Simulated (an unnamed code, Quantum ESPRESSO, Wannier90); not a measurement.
# zigzag Na chain, bond 3.30 Å, width 1.6 Å: Wannier functions and conductance, part 4 of 5

How many channels does the wire offer, and does a small Wannier basis get them right? The wire: zigzag Na chain, bond 3.30 Å, width 1.6 Å.

Quantum ESPRESSO 7.5 and Wannier90 3.1.0; plane-wave DFT, PBE, GBRV ultrasoft pseudopotentials; cross-check by the unnamed code with PAW datasets.

So far. Step 2 (SCF with pw.x): The run needed 9 iterations to bring the estimated error under 1e-07 Ry; the largest force on any atom, held or free, is 0.10 eV/Å. Step 6 (Wannier functions and transport): Bands and channels are those of the Wannier model: bands that were not projected, and all outside the frozen window, are missing or only approximate.

## Step 9: Wannier functions and transport, with dis_num_iter = 10

Level of this step: maximally localised Wannier functions and ballistic conductance; plane-wave DFT, PBE, GBRV ultrasoft pseudopotentials (Wannier90).

A sensitivity test on the input.

Contents of wan_w.win:

```
num_wann = 2
num_bands = 17
num_iter = 200
num_print_cycles = 20
conv_tol = 1e-8
conv_window = 5
guiding_centres = true
dis_num_iter = 10
dis_conv_tol = 1e-8
dis_win_min = -12.9627
dis_win_max = 7.0373
dis_froz_max = -0.4627
search_shells = 120
fermi_energy = -1.9627

transport = true
transport_mode = bulk
one_dim_axis = z
dist_cutoff = 17.22
dist_cutoff_mode = one_dim
tran_win_min = -4.0
tran_win_max = 2.0
tran_energy_step = 0.02

bands_plot = true
bands_num_points = 96
begin kpoint_path
G 0.0 0.0 0.0 Z 0.0 0.0 0.5
end kpoint_path

begin projections
Na:s
end projections

begin unit_cell_cart
ang
  9.0000000000 0.0000000000 0.0000000000
  0.0000000000 8.0000000000 0.0000000000
  0.0000000000 0.0000000000 5.7723478759
end unit_cell_cart

begin atoms_frac
  Na -0.0888888889 0.0000000000 0.0000000000
  Na 0.0888888889 0.0000000000 0.5000000000
end atoms_frac

mp_grid = 1 1 6
begin kpoints
  0.0 0.0 0.0000000000
  0.0 0.0 0.1666666667
  0.0 0.0 0.3333333333
  0.0 0.0 0.5000000000
  0.0 0.0 0.6666666667
  0.0 0.0 0.8333333333
end kpoints
```

Launch:

```console
$ OMP_NUM_THREADS=1 wannier90.x wan_w > wan_w.run.log
```

Log:

```text
[banner, memory and clock lines left out]
+---------------------------------------------------+
             |                                                   |
             |                   WANNIER90                       |
             |                                                   |
             +---------------------------------------------------+
             |                                                   |
             |        Welcome to the Maximally-Localized         |
             |        Generalized Wannier Functions code         |
             |                             |
             |                                                   |
             |                                                   |
             |  Wannier90 Developer Group:                       |
             |    Giovanni Pizzi    (EPFL)                       |
             |    Valerio Vitale    (Cambridge)                  |
             |    David Vanderbilt  (Rutgers University)         |
             |    Nicola Marzari    (EPFL)                       |
             |    Ivo Souza         (Universidad del Pais Vasco) |
             |    Arash A. Mostofi  (Imperial College London)    |
             |    Jonathan R. Yates (University of Oxford)       |
             |                                                   |
             |  For the full list of Wannier90 3.x authors,      |
             |  please check the code documentation and the      |
             |  README on the GitHub page of the code            |
             |                                                   |
             |                                                   |
             |                                                   |
             |  [ref] "Wannier90 as a community code:            |
             |        new features and applications",            |
             |        165902 (2020).                             |
             |            |
             |                                                   |
             |  in any publications arising from the use of      |
             |                                                   |
             |  [ref] "Maximally Localized Generalised Wannier   |
             |         Functions for Composite Energy Bands"     |
             |         N. Marzari and D. Vanderbilt              |
             |         Phys. Rev. B 56 12847 (1997)              |
             |                                                   |
             |  [ref] "Maximally Localized Wannier Functions     |
             |         for Entangled Energy Bands"               |
             |         I. Souza, N. Marzari and D. Vanderbilt    |
             |         Phys. Rev. B 65 035109 (2001)             |
             |                                                   |
             |                                                   |
             | Copyright (c) 1996-2020                           |
             |        The Wannier90 Developer Group and          |
             |        individual contributors                    |
             |                                                   |
             |      Release: 3.1.0        5th March    2020      |
             |                                                   |
             | This program is free software; you can            |
             | redistribute it and/or modify it under the terms  |
             | of the GNU General Public License as published by |
             | the Free Software Foundation; either version 2 of |
             | the License, or (at your option) any later version|
             |                                                   |
             | This program is distributed in the hope that it   |
             | will be useful, but WITHOUT ANY WARRANTY; without |
             | even the implied warranty of MERCHANTABILITY or   |
             | FITNESS FOR A PARTICULAR PURPOSE. See the GNU     |
             | General Public License for more details.          |
             |                                                   |
             | You should have received a copy of the GNU General|
             | Public License along with this program; if not,   |
             | write to the Free Software Foundation, Inc.,      |
             | 675 Mass Ave, Cambridge, MA 02139, USA.           |
             |                                                   |
             +---------------------------------------------------+
[date or host left out]
             +---------------------------------------------------+

 ******************************************************************************
 * -> Using CODATA 2006 constant values                                       *
 *    (                      *
 * -> Using Bohr value from CODATA                                            *
 ******************************************************************************

 Running in serial (with parallel executable)

                                    ------
                                    SYSTEM
                                    ------

                              Lattice Vectors (Ang)
                    a_1     9.000000   0.000000   0.000000
                    a_2     0.000000   8.000000   0.000000
                    a_3     0.000000   0.000000   5.772348

                   Unit Cell Volume:     415.60905  (Ang^3)

                        Reciprocal-Space Vectors (Ang^-1)
                    b_1     0.698132   0.000000   0.000000
                    b_2     0.000000   0.785398   0.000000
                    b_3     0.000000   0.000000   1.088497

 *----------------------------------------------------------------------------*
 |   Site       Fractional Coordinate          Cartesian Coordinate (Ang)     |
 +----------------------------------------------------------------------------+
 | Na   1  -0.08889   0.00000   0.00000   |   -0.80000   0.00000   0.00000    |
 | Na   2   0.08889   0.00000   0.50000   |    0.80000   0.00000   2.88617    |
 *----------------------------------------------------------------------------*
                                ------------
                                K-POINT GRID
                                ------------

             Grid size =  1 x  1 x  6      Total points =    6

 *---------------------------------- MAIN ------------------------------------*
 |  Number of Wannier Functions               :                 2             |
 |  Number of Objective Wannier Functions     :                 2             |
 |  Number of input Bloch states              :                17             |
[...]
+----------------------------------------------------------------------------+
 |                           b_k Directions (Ang^-1)                          |
 |                           -----------------------                          |
 |            No.           x           y           z                         |
 |            ---        --------------------------------                     |
 |             1         0.000000    0.000000    0.181416                     |
 |             2         0.698132    0.000000    0.000000                     |
 |             3         0.000000    0.785398    0.000000                     |
 +----------------------------------------------------------------------------+

 *============================================================================*

 Starting a new Wannier90 calculation ...

 Reading overlaps from wan_w.mmn    :  Created on   at 18:17:56

 Reading projections from wan_w.amn :  Created on   at 18:17:56

 *------------------------------- DISENTANGLE --------------------------------*
 +----------------------------------------------------------------------------+
 |                              Energy  Windows                               |
 |                              ---------------                               |
 |                   Outer:  -12.96270  to    7.03730  (eV)                   |
 |                   Inner:  -12.96270  to   -0.46270  (eV)                   |
 +----------------------------------------------------------------------------+
   Number of target bands to extract:    2

                   Unitarised projection of Wannier functions
   A_mn = <psi_m|g_n> --> S = A.A^+ --> U = S^-1/2.A
   In dis_project... done
   Using an inner window (linner = T)
   In dis_proj_froz... done

                   Extraction of optimally-connected subspace
 +---------------------------------------------------------------------+<-- DIS
 |  Iter     Omega_I(i-1)      Omega_I(i)      Delta (frac.)           |<-- DIS
 +---------------------------------------------------------------------+<-- DIS
       1      13.66140427      13.66140427       0.000E+00              <-- DIS
       2      13.66140427      13.66140427       0.000E+00              <-- DIS
       3      13.66140427      13.66140427       0.000E+00              <-- DIS

             <<<      Delta < 1.000E-08  over  3 iterations     >>>
             <<< Disentanglement convergence criteria satisfied >>>

        Final Omega_I    13.66140427 (Ang^2)

 +----------------------------------------------------------------------------+

 Writing checkpoint file wan_w.chk... done

 *------------------------------- WANNIERISE ---------------------------------*
 +--------------------------------------------------------------------+<-- CONV
 | Iter  Delta Spread     RMS Gradient      Spread (Ang^2)            |<-- CONV
 +--------------------------------------------------------------------+<-- CONV

 Initial State
  WF centre and spread    1  ( -0.812200, -0.000000, -0.000000 )     8.42278573
  WF centre and spread    2  (  0.812200, -0.000000,  2.886174 )     8.42278143
  Sum of centres and spreads (  0.000000, -0.000000,  2.886174 )    16.84556716

      0     0.168E+02     0.0000000000       16.8455671568       0.00  <-- CONV
        O_D=      0.7560719 O_OD=      2.4280910 O_TOT=     16.8455672 <-- SPRD
 Cycle:      1
  WF centre and spread    1  ( -0.812200, -0.000000, -0.000000 )     8.42278575
  WF centre and spread    2  (  0.812200, -0.000000,  2.886174 )     8.42278141
  Sum of centres and spreads (  0.000000, -0.000000,  2.886174 )    16.84556716

      1    -0.497E-13     0.0000018953       16.8455671568       0.00  <-- CONV
        O_D=      0.7560719 O_OD=      2.4280910 O_TOT=     16.8455672 <-- SPRD
 Delta: O_D=  0.1187939E-13 O_OD= -0.6039613E-13 O_TOT= -0.4973799E-13 <-- DLTA

             <<<     Delta < 1.000E-08  over  5 iterations     >>>
             <<< Wannierisation convergence criteria satisfied >>>

 Final State
  WF centre and spread    1  ( -0.812200, -0.000000,  0.000000 )     8.42278749
  WF centre and spread    2  (  0.812200, -0.000000,  2.886174 )     8.42277967
  Sum of centres and spreads ( -0.000000, -0.000000,  2.886174 )    16.84556716

         Spreads (Ang^2)       Omega I      =    13.661404266
        ================       Omega D      =     0.756071879
                               Omega OD     =     2.428091012
    Final Spread (Ang^2)       Omega Total  =    16.845567157

 Writing checkpoint file wan_w.chk... done

 *---------------------------------------------------------------------------*
 |                               PLOTTING                                    |
 *---------------------------------------------------------------------------*

 Translated centres
    translation centre in fractional coordinate:  0.000000  0.000000  0.250000
  WF centre     1  ( -0.812200, -0.000000,  0.000000 )
  WF centre     2  (  0.812200, -0.000000,  2.886174 )

 Calculating interpolated band-structure

 *---------------------------------------------------------------------------*
 |                              TRANSPORT                                    |
 *---------------------------------------------------------------------------*

 Calculation of Quantum Conductance and DoS: bulk mode

 Maximum imaginary part of the real-space Hamiltonian:     0.000000

     Maximum real part of the real-space Hamiltonian at each lattice point
            Lattice point R           Max |H_ij(R)|
                  -4                     0.000000
                  -3                     0.020444
                  -2                     0.046612
                  -1                     0.670810
                   0                     1.858915
                   1                     0.670810
                   2                     0.046612
                   3                     0.020444
                   4                     0.000000

 Number of unit cells inside the principal layer:     3
 Number of Wannier Functions inside the principal layer:     6

 Calculating quantum conductance and density of states... done

 All done: wannier90 exiting
[key lines of the parts left out:]
|  Fermi energy (eV)                         :            -1.963             |
```

The changed values were drawn from a wide range, not chosen for quality; the comparison shows what they did here together.

The total spread is 16.8 against 16.8 Å². Between −2 and 1.5 eV the channel count differs from the first run's at 0 % of the energies, and at the Fermi level it is 1 against 1.

(Continued in part 5 of 5.)

[Logs are printed without paths, hosts, clocks, repeated set-up lines and the standing remarks that a program may print on its own settings, such as how far it seeks lower states.]

[Hosts, paths, dates, database ids (printed as entryN), source tags and the programs' standing remarks are cut or masked in the printed files.]

[Maps of the electrostatic potential energy from the unnamed code leave out the sawtooth potential of an applied field or a dipole correction, so their vacuum need not be flat; planar profiles and work functions include it.]
